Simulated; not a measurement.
# Calculated records

### ZnCoSO, from a guessed structure to a relaxed one

It takes space group P3m1 (No. 156, trigonal). The conventional cell has a = 3.534 Å, b = 3.534 Å, c = 5.778 Å, α = 90.00°, β = 90.00°, γ = 120.00°. Zn has 1 O at 1.97 Å and 3 S at 2.27 Å nearest. Nearest to Co lie 3 O at 2.11 Å and 1 S at 2.28 Å. S has 3 Zn at 2.27 Å and 1 Co at 2.28 Å nearest. Nearest to O lie 1 Zn at 1.97 Å and 3 Co at 2.11 Å. Farther neighbours and most contacts between anions are not listed.

```xyz
4
Lattice="3.5345 0.0000 0.0000 -1.7672 3.0609 0.0000 0.0000 0.0000 5.7783" Properties=species:S:1:pos:R:3 pbc="T T T"
Zn    0.0000    0.0000    0.2275
Co    0.0000    2.0406    2.7188
S     0.0000    2.0406    5.0020
O     0.0000    0.0000    2.2008
```

```
method               : DFT, PBE, plane-wave PAW, files of the set soft_1, scalar-relativistic, ferromagnetic start, cell and ions relaxed at zero pressure; PAW set soft_1 (and 1 further level or step)
program              : unnamed code
settings of one run  : cutoff 420 eV, 8×8×5 k-mesh, Fermi-Dirac occupations, smearing width 0.05 eV, collinear spin, PAW set soft 1, starting moments 0 2 0 0 μB
cost                 : 2 runs, 69 s in all on 4 threads of Arm Neoverse V1, shared host (the runs of this entry)
notes                : The run is spin-polarised, with a total moment of 3.00 μB a cell (absolute 3.00). Bands cross the Fermi level, so it is a metal or semimetal at this level. Semilocal functionals can close a small real gap, so this isn’t settled for compounds with anions.
space group, relaxed : P3m1
conventional cell    : a = 3.534, b = 3.534, c = 5.778 Å; α = 90.0°, β = 90.0°, γ = 120.0°
volume per atom      : 15.63 Å³ (guess 18.21)
total moment         : 3.00 μB in the cell of 4 atoms
```

ZnCoSO relaxes to P3m1 with a = 3.534, b = 3.534 and c = 5.778 Å. The guessed volume was 17 % too large.

[Logs are printed without paths, hosts, clocks, repeated set-up lines and the standing remarks that a program may print on its own settings, such as how far it seeks lower states.]

[Hosts, paths, dates, database ids (printed as entryN), source tags and the programs' standing remarks are cut or masked in the printed files.]
